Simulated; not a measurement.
# NO on Ag(100): change of the work function, part 2 of 5

Wanted: Δφ(θ) for NO/Ag(100), starting from the bridge site.

Plane-wave DFT, RPBE, built-in PAW (the session's first sound run).

So far, work function, upper face (eV): step 2 (the clean slab) 4.04.

## (3) Adsorbate added, k-mesh 5×5×1, coverage 0.25 ML

System of this step: NO/Ag(100). The cell holds 18 atoms: 16 Ag, 1 N and 1 O. Cell: a = 5.784 Å, b = 5.784 Å, c = 27.168 Å, α = 90.0°, β = 90.0°, γ = 90.0°. Vacuum lies along c.

The clean slab as it ended is repeated in the plane and the adsorbate is set on one face; the cell's size fixes the coverage, and the k-mesh shrinks with it to keep the sampling density about even. Adsorbate and upper layers relax, since the dipole depends on the height.

File input.yaml:

```yaml
crystal:
  lattice:
    - [5.7841334702, 0.0, 0.0]
    - [0.0, 5.7841334702, 0.0]
    - [0.0, 0.0, 27.167965977]
  atoms:
    - { symbol: Ag, position: [0.25, 0.25, 0.3312724997] }
    - { symbol: Ag, position: [0.0, 0.0, 0.4065449732] }
    - { symbol: Ag, position: [0.25, 0.25, 0.4871599679] }
    - { symbol: Ag, position: [0.0, 0.0, 0.5662335514] }
    - { symbol: Ag, position: [0.25, 0.75, 0.3312724997] }
    - { symbol: Ag, position: [0.0, 0.5, 0.4065449732] }
    - { symbol: Ag, position: [0.25, 0.75, 0.4871599679] }
    - { symbol: Ag, position: [0.0, 0.5, 0.5662335514] }
    - { symbol: Ag, position: [0.75, 0.25, 0.3312724997] }
    - { symbol: Ag, position: [0.5, 0.0, 0.4065449732] }
    - { symbol: Ag, position: [0.75, 0.25, 0.4871599679] }
    - { symbol: Ag, position: [0.5, 0.0, 0.5662335514] }
    - { symbol: Ag, position: [0.75, 0.75, 0.3312724997] }
    - { symbol: Ag, position: [0.5, 0.5, 0.4065449732] }
    - { symbol: Ag, position: [0.75, 0.75, 0.4871599679] }
    - { symbol: Ag, position: [0.5, 0.5, 0.5662335514] }
    - { symbol: "N", position: [0.25, 0.0, 0.6252939948] }
    - { symbol: O, position: [0.25, 0.0, 0.6687275003] }
kpoints:
  mp_grid: { grid: [5, 5, 1] }
hamiltonian:
  xc: rpbe
scf:
  occupations: { method: fermi_dirac, width: 0.1 }
  convergence: { dr2_threshold: 1.0e-08 }
efield:
  axis: 3
  dipole_correction: true
  ramp_position: 0.97
  ramp_width: 0.06
relax:
  f_tol: 0.02
  max_steps: 60
  constraints: [{ sites: [0, 1, 4, 5, 8, 9, 12, 13] }]
output:
  bader: true
  dos: { projected: true, e_range: [-8, 4] }
  write_potential: true
  write_density: true
  volumetric_format: npy
  elf: true
```

Run with:

```
> dft run input.yaml --threads 8 --pin off --max-ram 12288MiB --backend cpu --events-out ev --progress --plain --runs-dir out
```

Numbers of over 12 decimals in the logs are rounded to 6 here.

What it wrote:

```text
[...]
Crystal: 18 atoms, lattice volume = 908.937 Å³
Basis set: ecut = 420 eV, 17823 PW (Γ), exchange–correlation on 80×80×384 points (8 copies of the dense FFT grid, shifted against one another)
Bands: 189, of which v1, the nominal top of the filled ones, is band 158 counted from 1 (157 counted from 0)
Symmetry: 4 space group operations
[...]
k-points: 9 of 25
[...]
SCF iter   1: F=—  HF=-122525.625374 eV  |F-HF|=—  |Δ(HF+E_count)|=         —  Δρ=3.54e-3  dr2=2.30e-1  ethr=1.77e-3  p=-0.115 e·Å  D=-2.29e-2 V/Å  ΔV_dip=0.62 eV  dr2_dipole=4.08e-2  V_vac-E_F(+/−)=4.72/4.10 eV  ⟨swp⟩=7.1  Hψ=6998  notcnv=0  defer=90
[...]
SCF iter  12: F=-122525.619124 eV  HF=-122525.619123 eV  |F-HF|=1.09e-7  |Δ(HF+E_count)|=   2.95e-7  Δρ=7.09e-7  dr2=4.25e-9  ethr=3.17e-12  p=-0.092 e·Å  D=-1.84e-2 V/Å  ΔV_dip=0.50 eV  dr2_dipole=1.75e-11  V_vac-E_F(+/−)=4.52/4.03 eV  ⟨swp⟩=16.9  Hψ=12224  notcnv=0
SCF 1 converged in 12 iterations: F = -122525.619124 eV  dr2 = 4.25e-9
[...]
relax step   1: F+E_penalty+E_count = -122525.61912351 eV  Δ(F+E_penalty+E_count) = +0.000e0 eV  max|allowed force component| = 1.010e0 eV/Å  Δτ_max = 0.0000 Å  (12 SCF iters, accepted)
[...]
SCF iter  12: F=-122525.728018 eV  HF=-122525.728018 eV  |F-HF|=7.01e-8  |Δ(HF+E_count)|=   1.25e-7  Δρ=1.08e-6  dr2=7.09e-9  ethr=3.17e-12  p=-0.108 e·Å  D=-2.16e-2 V/Å  ΔV_dip=0.59 eV  dr2_dipole=2.08e-13  V_vac-E_F(+/−)=4.61/4.02 eV  ⟨swp⟩=13.3  Hψ=11699  notcnv=0
SCF 2 converged in 12 iterations: F = -122525.728018 eV  dr2 = 7.09e-9
relax step   2: F+E_penalty+E_count = -122525.72801830 eV  Δ(F+E_penalty+E_count) = -1.089e-1 eV  max|allowed force component| = 3.289e-1 eV/Å  Δτ_max = 0.1586 Å  (12 SCF iters, accepted)
SCF iter   1: F=—  HF=-122525.751035 eV  |F-HF|=—  |Δ(HF+E_count)|=         —  Δρ=1.53e-3  dr2=2.00e-2  ethr=3.10e-5  p=-0.108 e·Å  D=-2.16e-2 V/Å  ΔV_dip=0.59 eV  dr2_dipole=4.39e-3  V_vac-E_F(+/−)=4.60/4.01 eV  ⟨swp⟩=3.0  Hψ=3983  notcnv=0  defer=141
[...]
SCF iter  11: F=-122525.749997 eV  HF=-122525.749996 eV  |F-HF|=7.46e-8  |Δ(HF+E_count)|=   2.21e-7  Δρ=5.91e-7  dr2=2.23e-9  ethr=3.17e-12  p=-0.107 e·Å  D=-2.13e-2 V/Å  ΔV_dip=0.58 eV  dr2_dipole=1.14e-10  V_vac-E_F(+/−)=4.59/4.02 eV  ⟨swp⟩=14.1  Hψ=11056  notcnv=0
SCF 3 converged in 11 iterations: F = -122525.749997 eV  dr2 = 2.23e-9
relax step   3: F+E_penalty+E_count = -122525.74999651 eV  Δ(F+E_penalty+E_count) = -2.198e-2 eV  max|allowed force component| = 3.802e-1 eV/Å  Δτ_max = 0.0387 Å  (11 SCF iters, accepted)
[...]
relax step   4: F+E_penalty+E_count = -122525.76130684 eV  Δ(F+E_penalty+E_count) = -1.131e-2 eV  max|allowed force component| = 5.624e-1 eV/Å  Δτ_max = 0.1069 Å  (12 SCF iters, accepted)
[...]
relax step   5: F+E_penalty+E_count = -122525.76310797 eV  Δ(F+E_penalty+E_count) = -1.801e-3 eV  max|allowed force component| = 2.284e-1 eV/Å  Δτ_max = 0.0131 Å  (11 SCF iters, accepted)
SCF iter   1: F=—  HF=-122525.763943 eV  |F-HF|=—  |Δ(HF+E_count)|=         —  Δρ=9.28e-4  dr2=2.68e-3  ethr=2.12e-4  p=-0.098 e·Å  D=-1.94e-2 V/Å  ΔV_dip=0.53 eV  dr2_dipole=2.19e-4  V_vac-E_F(+/−)=4.53/4.00 eV  ⟨swp⟩=2.0  Hψ=3015  notcnv=0  defer=115
[...]
SCF iter  10: F=-122525.763659 eV  HF=-122525.763659 eV  |F-HF|=1.03e-7  |Δ(HF+E_count)|=   1.92e-8  Δρ=6.31e-7  dr2=3.07e-9  ethr=3.17e-12  p=-0.095 e·Å  D=-1.89e-2 V/Å  ΔV_dip=0.51 eV  dr2_dipole=2.05e-10  V_vac-E_F(+/−)=4.52/4.01 eV  ⟨swp⟩=12.0  Hψ=10863  notcnv=0
SCF 6 converged in 10 iterations: F = -122525.763659 eV  dr2 = 3.07e-9
relax step   6: F+E_penalty+E_count = -122525.76365870 eV  Δ(F+E_penalty+E_count) = -5.507e-4 eV  max|allowed force component| = 3.913e-3 eV/Å  Δτ_max = 0.0161 Å  (10 SCF iters, accepted)
NSCF: frozen V_eff on 9 k-points
[...]
WARN: The input density's exchange-correlation potential varies sharply where the density is thin. Do not read a vacuum level from v_tot or v_xc, or from such a field of the output density. On a cell that repeats whose density bears no net charge and no dipole along the vacuum's axis use v_es (v_loc + v_h of the components); under efield.dipole_correction with no amplitude use v_es + v_field, which holds any external [...]
SCF converged after 10 iterations
Free energy (F): -122525.763659 eV
[...]
Internal energy: -122525.512419 eV  (E = F + TS)
E sigma→0 (E₀):  -122525.638039 eV
Entropy (-TS):   -0.251240 eV (-13.958 meV/atom)
Fermi energy:    2.511592 eV
Dipole field:    D = -0.018887 V/Å  (p = -0.094873 e·Å, saw-weighted, corrected)
Work function:   Φ+ = 4.5205 eV   Φ− = 4.0074 eV
[...]
--- Forces (eV/Å), atoms counted from 1 ---
  atom   1  Ag     0.00000000     0.00013599    -0.29704413
  atom   2  Ag    -0.00543764     0.00000000     0.27900403
  atom   3  Ag     0.00000000    -0.00010021     0.00020650
  atom   4  Ag     0.00168046     0.00000000    -0.00011442
  atom   5  Ag     0.00000000    -0.00013599    -0.29704413
  atom   6  Ag     0.01033800     0.00000000     0.31775905
  atom   7  Ag     0.00000000     0.00010021     0.00020650
  atom   8  Ag     0.00037307     0.00000000     0.00001887
  atom   9  Ag     0.00000000    -0.02025173    -0.29866276
  atom  10  Ag     0.00543764     0.00000000     0.27900403
  atom  11  Ag     0.00000000     0.00051993    -0.00066501
  atom  12  Ag    -0.00168046     0.00000000    -0.00011442
  atom  13  Ag     0.00000000     0.02025173    -0.29866276
  atom  14  Ag    -0.01033800     0.00000000     0.31775905
  atom  15  Ag     0.00000000    -0.00051993    -0.00066501
  atom  16  Ag    -0.00037307     0.00000000     0.00001887
  atom  17  N      0.00000000     0.00000000     0.00291315
  atom  18  O      0.00000000     0.00000000    -0.00391277
  max |Σ_I F_I| component: 4.64e-6 eV/Å
--- Band table (eV; the first three rows and the last of 9) ---
  k-point 0: bands = [... 154 lower, 2.1859, 2.1933, 2.1960, 2.4137, 2.5908, 2.6815, 2.6987, 3.0497, ... 27 higher]
  k-point 1: bands = [... 154 lower, 2.3986, 2.4106, 2.4281, 2.6291, 2.7380, 3.0601, 3.2509, 3.4137, ... 27 higher]
  k-point 2: bands = [... 154 lower, 1.8358, 2.5403, 2.8708, 2.9995, 3.0472, 3.4509, 3.7690, 3.7874, ... 27 higher]
  k-point 8: bands = [... 154 lower, 0.7824, 1.0071, 1.6247, 1.9851, 2.2646, 2.7897, 2.9959, 3.2411, ... 27 higher]
--- Relaxed structure (6 steps of the walk, 6 accepted, 0 SCFs on fresh bases) ---
  F+E_penalty+E_count = -122525.76365870 eV   max|allowed force component| = 3.913e-3 eV/Å
  atoms:
    - { symbol: Ag, position: [0.250000, 0.250000, 0.331272] }
    - { symbol: Ag, position: [0.0, 0.0, 0.406545] }
    - { symbol: Ag, position: [0.250000, 0.248510, 0.487198] }
    - { symbol: Ag, position: [-0.00914824, 0.0, 0.568620] }
    - { symbol: Ag, position: [0.250000, 0.750000, 0.331272] }
    - { symbol: Ag, position: [0.0, 0.500000, 0.406545] }
    - { symbol: Ag, position: [0.250000, 0.751490, 0.487198] }
    - { symbol: Ag, position: [-0.00137249, 0.500000, 0.565135] }
    - { symbol: Ag, position: [0.750000, 0.250000, 0.331272] }
    - { symbol: Ag, position: [0.500000, 0.0, 0.406545] }
    - { symbol: Ag, position: [0.750000, 0.247087, 0.487440] }
    - { symbol: Ag, position: [0.509148, 0.0, 0.568620] }
    - { symbol: Ag, position: [0.750000, 0.750000, 0.331272] }
    - { symbol: Ag, position: [0.500000, 0.500000, 0.406545] }
    - { symbol: Ag, position: [0.750000, 0.752913, 0.487440] }
    - { symbol: Ag, position: [0.501372, 0.500000, 0.565135] }
    - { symbol: N, position: [0.250000, 0.0, 0.635019] }
    - { symbol: O, position: [0.250000, 0.0, 0.678571] }
--- Bader charges: 18 sites ---
  site symbol  charge [e]  shift [e]
     0     Ag     -0.0233     0.0000
     1     Ag      0.0212     0.0000
     2     Ag      0.0077     0.0000
     3     Ag      0.0997     0.0006
     4     Ag     -0.0233     0.0000
     5     Ag      0.0221     0.0000
     6     Ag      0.0077     0.0000
     7     Ag      0.0031     0.0000
     8     Ag     -0.0155     0.0000
     9     Ag      0.0212     0.0000
    10     Ag      0.0164     0.0000
    11     Ag      0.0997     0.0006
    12     Ag     -0.0155     0.0000
    13     Ag      0.0221     0.0000
    14     Ag      0.0163     0.0000
    15     Ag      0.0031     0.0000
    16      N      0.0929     0.0030
    17      O     -0.3557     0.0043
  estimated error of the sums over rays = 3.5e-4 e
```

Elapsed: 2.9 min, on 8 threads of Arm Neoverse V2, shared host; peak memory 6.5 GiB.

This run has no spin polarisation although its electron count is odd.

Step by step:

| step | energy less that of the first step (eV) | largest force component (eV/Å) |
| --- | --- | --- |
| 1 | 0.0000 | 1.0103 |
| 2 | -0.1089 | 0.3289 |
| 3 | -0.1309 | 0.3802 |
| 4 | -0.1422 | 0.5624 |
| 5 | -0.1440 | 0.2284 |
| 6 | -0.1445 | 0.0039 |

Forces are held to the 4 operations that the run works with; a distortion that breaks them can't arise in this run.

The atoms that moved most (Å):

| atom | dx | dy | dz | length |
| --- | --- | --- | --- | --- |
| O18 | 0.000 | 0.000 | 0.267 | 0.267 |
| N17 | 0.000 | 0.000 | 0.264 | 0.264 |
| Ag4 | -0.053 | 0.000 | 0.065 | 0.084 |
| Ag12 | 0.053 | 0.000 | 0.065 | 0.084 |
| Ag8 | -0.008 | 0.000 | -0.030 | 0.031 |
| Ag16 | 0.008 | 0.000 | -0.030 | 0.031 |
| Ag15 | 0.000 | 0.017 | 0.008 | 0.018 |
| Ag11 | 0.000 | -0.017 | 0.008 | 0.018 |

Final coordinates:

```cif
data_structure
_symmetry_space_group_name_H-M 'P 1'
_symmetry_Int_Tables_number 1
_cell_length_a 5.7841
_cell_length_b 5.7841
_cell_length_c 27.1680
_cell_angle_alpha 90.000
_cell_angle_beta 90.000
_cell_angle_gamma 90.000
_cell_volume 908.94
loop_
_atom_site_label
_atom_site_type_symbol
_atom_site_fract_x
_atom_site_fract_y
_atom_site_fract_z
_atom_site_occupancy
Ag1 Ag 0.25000 0.25000 0.33127 1
Ag2 Ag 0.00000 0.00000 0.40654 1
Ag3 Ag 0.25000 0.24851 0.48720 1
Ag4 Ag 0.99085 0.00000 0.56862 1
Ag5 Ag 0.25000 0.75000 0.33127 1
Ag6 Ag 0.00000 0.50000 0.40654 1
Ag7 Ag 0.25000 0.75149 0.48720 1
Ag8 Ag 0.99863 0.50000 0.56514 1
Ag9 Ag 0.75000 0.25000 0.33127 1
Ag10 Ag 0.50000 0.00000 0.40654 1
Ag11 Ag 0.75000 0.24709 0.48744 1
Ag12 Ag 0.50915 0.00000 0.56862 1
Ag13 Ag 0.75000 0.75000 0.33127 1
Ag14 Ag 0.50000 0.50000 0.40654 1
Ag15 Ag 0.75000 0.75291 0.48744 1
Ag16 Ag 0.50137 0.50000 0.56514 1
N17 N 0.25000 0.00000 0.63502 1
O18 O 0.25000 0.00000 0.67857 1
```

This step gave:

- energy at zero smearing: -122525.6380 eV
- work function, upper face: 4.521 eV
- work function, lower face: 4.007 eV
- dipole along the normal: -0.09487 e·Å
- step between the vacuum levels: 0.5131 eV

Running mean over 2.045 Å of the planar mean; the ramp of the sawtooth is left out. Electron's electrostatic potential energy less the Fermi level against z:

z (Å), electron's electrostatic potential energy less the Fermi level (eV) and a bar from the least value:
```
      3.5       4.01 #############################
      4.0       4.01 #############################
      4.5       4.01 #############################
      5.0       4.00 #############################
      5.5       3.99 #############################
      6.0       3.96 ############################
      6.5       3.84 ############################
      7.0       3.39 ###########################
      7.5       1.75 ######################
      8.0      -1.43 #############
      8.5      -4.46 #####
      9.0      -5.79 #
      9.5      -6.04 
     10.0      -6.09 
     10.5      -6.11 
     11.0      -6.02 
     11.5      -5.57 ##
     12.0      -5.11 ###
     12.5      -5.22 ###
     13.0      -5.72 #
     13.5      -5.74 #
     14.0      -5.35 ##
     14.5      -5.27 ##
     15.0      -5.58 #
     15.5      -5.57 ##
     16.0      -4.20 #####
     16.5      -1.58 #############
     17.0       1.01 ####################
     17.5       1.90 #######################
     18.0       2.18 #######################
     18.5       2.90 #########################
     19.0       3.44 ###########################
     19.5       4.00 #############################
     20.0       4.43 ##############################
     20.5       4.51 ##############################
     21.0       4.52 ##############################
     21.5       4.52 ##############################
     22.0       4.52 ##############################
     22.5       4.52 ##############################
     23.0       4.52 ##############################
     23.5       4.52 ##############################
     24.0       4.52 ##############################
```

The density of states has structure finer than the step of the table below, so its rows give means over 0.25 eV, whole bins alone (the curve runs from -8 to 1.98 eV). Peaks (eV: height): -5.020: 78.2, -4.480: 101, -4.240: 86.8, -3.760: 76.4, -3.580: 91.4, -3.340: 76.8, -3.040: 93.4.

Density of states against energy, zero at the Fermi level; means over each step:

| energy (eV) | density of states (states/eV a cell) |
| --- | --- |
| -7.75 | 5.99 |
| -7.50 | 0 |
| -7.25 | 0 |
| -7.00 | 0.0800 |
| -6.75 | 1.35 |
| -6.50 | 1.49 |
| -6.25 | 2.52 |
| -6.00 | 5.60 |
| -5.75 | 38.8 |
| -5.50 | 47.3 |
| -5.25 | 47.2 |
| -5.00 | 50.2 |
| -4.75 | 45.2 |
| -4.50 | 53.7 |
| -4.25 | 61.4 |
| -4.00 | 52.9 |
| -3.75 | 55.2 |
| -3.50 | 62.1 |
| -3.25 | 68.8 |
| -3.00 | 49.0 |
| -2.75 | 11.1 |
| -2.50 | 2.84 |
| -2.25 | 6.56 |
| -2.00 | 3.84 |
| -1.75 | 2.58 |
| -1.50 | 7.28 |
| -1.25 | 2.78 |
| -1.00 | 2.97 |
| -0.75 | 4.75 |
| -0.50 | 4.81 |
| -0.25 | 7.25 |
| 0.00 | 7.50 |
| 0.25 | 6.85 |
| 0.50 | 8.33 |
| 0.75 | 6.09 |
| 1.00 | 5.95 |
| 1.25 | 4.14 |
| 1.50 | 2.71 |
| 1.75 | 6.46 |

Projected DOS per atom over height of the atomic layer and energy from the Fermi level. Layers: Ag4 Ag4 Ag4 Ag4 N O from below.

Ten even steps from '_' (0.0 states/eV) to '@' (4.8 states/eV), each cell a mean:
```
____________
____________
________..__
________::..
________--::
________..__
____________
____________
____________
____________
::::::::____
%%%%%%%%____
@@++**@@____
%%++**@@____
++****++____
++++##**____
++@@##--____
..--::______
____________
____________
____________
________##@@
```
Columns: height of the atomic layer (Å) from 9 to 18.4 (not evenly spaced); rows upwards: energy from the Fermi level (eV) from -7.96 to 1.95.

ELF in the ca plane at fractional y = 0.000, with atoms of Ag and N and O within 0.2 Å of it. It is the smooth field of the valence electrons, not physical close to the nuclei.

Ten even steps from '0' (0.00) to '9' (0.86), each cell a mean:
```
24687521111123688631100001000000000000000000
12455322111222465421100000000000000000000000
22222222111222222221100000000000000000000000
22111222111222212211100000000000000000000000
22222222111222233221100000000000000000000000
12455321111222465421100000000000000000000000
24687521111123688631100001100000000000000000
24798531111124688631210134310000000000000000
23576421111113566424752588520000000000000000
22343222111112233139976899730000000000000000
22121222111121111169548679841000000000000000
22122222111121111169548679841000000000000000
22343222111112233139976899730000000000000000
23576421111113566424752588520000000000000000
24798631111124798631210134310000000000000000
```
Columns run along c (16.0 Å, from fractional 0.36 to 0.95 of the cell), rows up along a (5.8 Å). Atoms in or near the plane, at fractional coordinates: Ag at (0.41, 0.00), Ag at (0.57, 0.99), Ag at (0.41, 0.50), Ag at (0.57, 0.51), N at (0.64, 0.25), O at (0.68, 0.25).

Valence density in the ca plane at fractional y = 0.000, with atoms of Ag and N and O within 0.2 Å of it. It is the smooth field of the valence electrons, not physical close to the nuclei.

Ten steps, logarithmic in the rise over the least value, from '0' (0 e/Å³) to '9' (18 e/Å³), each cell a mean:
```
00011379974110011369984200000000000000000000
01111246652111111246763100000000000000000000
01111122321111111123321000000000000000000000
11111111111111111111211000000000000000000000
01111123321111111123321000000000000000000000
00111246652111111247763100000000000000000000
00011379974110011369984200000000000000000000
00011379984110001379985210000000000000000000
00111268863111111257863222122100000000000000
01111134432111111124432344445420000000000000
11111112211111111111112466677631000000000000
11111112211111111111112466677631000000000000
01111134432111111124432344445420000000000000
00111268863111111257863222112100000000000000
00011379985110001379985210000000000000000000
```
Columns run along c (16.0 Å, from fractional 0.31 to 0.90 of the cell), rows up along a (5.8 Å). Atoms in or near the plane, at fractional coordinates: Ag at (0.41, 0.00), Ag at (0.57, 0.99), Ag at (0.41, 0.50), Ag at (0.57, 0.51), N at (0.64, 0.25), O at (0.68, 0.25).

Electrostatic potential energy in the ca plane at fractional y = 0.000, with atoms of Ag and N and O within 0.2 Å of it. With pseudopotentials it is smooth inside the atoms' cores, unlike the true potential.

Values in eV, 8 rows by 16 columns, each cell a mean:
```
-10 -29  -1   5   1 -29 -15   5   7   7   7   7   7   7   7   7
  3  -2   4   3   4  -2   1   6   7   7   7   7   7   7   7   7
  1  -8   3   4   4  -9  -2   6   7   7   7   7   7   7   7   7
-13 -34  -3   6   0 -33 -18   5   6   7   7   7   7   7   7   7
-10 -30  -1   5   2 -26 -13   1   2   6   7   7   7   7   7   7
  3  -1   4   3   4   0  -1 -33 -33  -7   7   7   7   7   7   7
  0  -8   3   4   4  -5  -2 -24 -24  -2   7   7   7   7   7   7
-13 -34  -3   6   0 -31 -17   4   5   7   7   7   7   7   7   7
```
Columns run along c (16.0 Å, from fractional 0.36 to 0.95 of the cell; values clipped at the 3rd and 97th percentile), rows up along a (5.8 Å). Atoms in or near the plane, at fractional coordinates: Ag at (0.41, 0.00), Ag at (0.57, 0.99), Ag at (0.41, 0.50), Ag at (0.57, 0.51), N at (0.64, 0.25), O at (0.68, 0.25).

The relaxation took 6 steps and lowered the energy by 0.14 eV; the largest force on the free atoms ends at 0.0039 eV/Å.

By hand: a sheet of dipoles makes a step −p/(ε₀A) in the electron's potential. With e/ε₀ = 180.95 V·Å, p = -0.09487 e·Å and A = 33.46 Å², that is −180.95 × (-0.09487) / 33.46 = +0.513 eV, and the two vacuum levels of the run differ by +0.513 eV.

The covered face has 4.52 eV, +0.48 eV against the clean one; the bare back face has moved by +0.00 eV, a measure of how thin the slab is.

[end of part 2 of 5]

[Logs are printed without paths, hosts, clocks, repeated set-up lines and the standing remarks that a program may print on its own settings, such as how far it seeks lower states.]

[Hosts, paths, dates, database ids (printed as entryN), source tags and the programs' standing remarks are cut or masked in the printed files.]

[Maps of the electrostatic potential energy from the program leave out the sawtooth potential of an applied field or a dipole correction, so their vacuum need not be flat; planar profiles and work functions include it.]

[The density of states shown here was stored with 400 of the rows of the run's finer table, so its peaks can read low, often by over a quarter, or be missed, and its means over a window can be off by a tenth or more.]
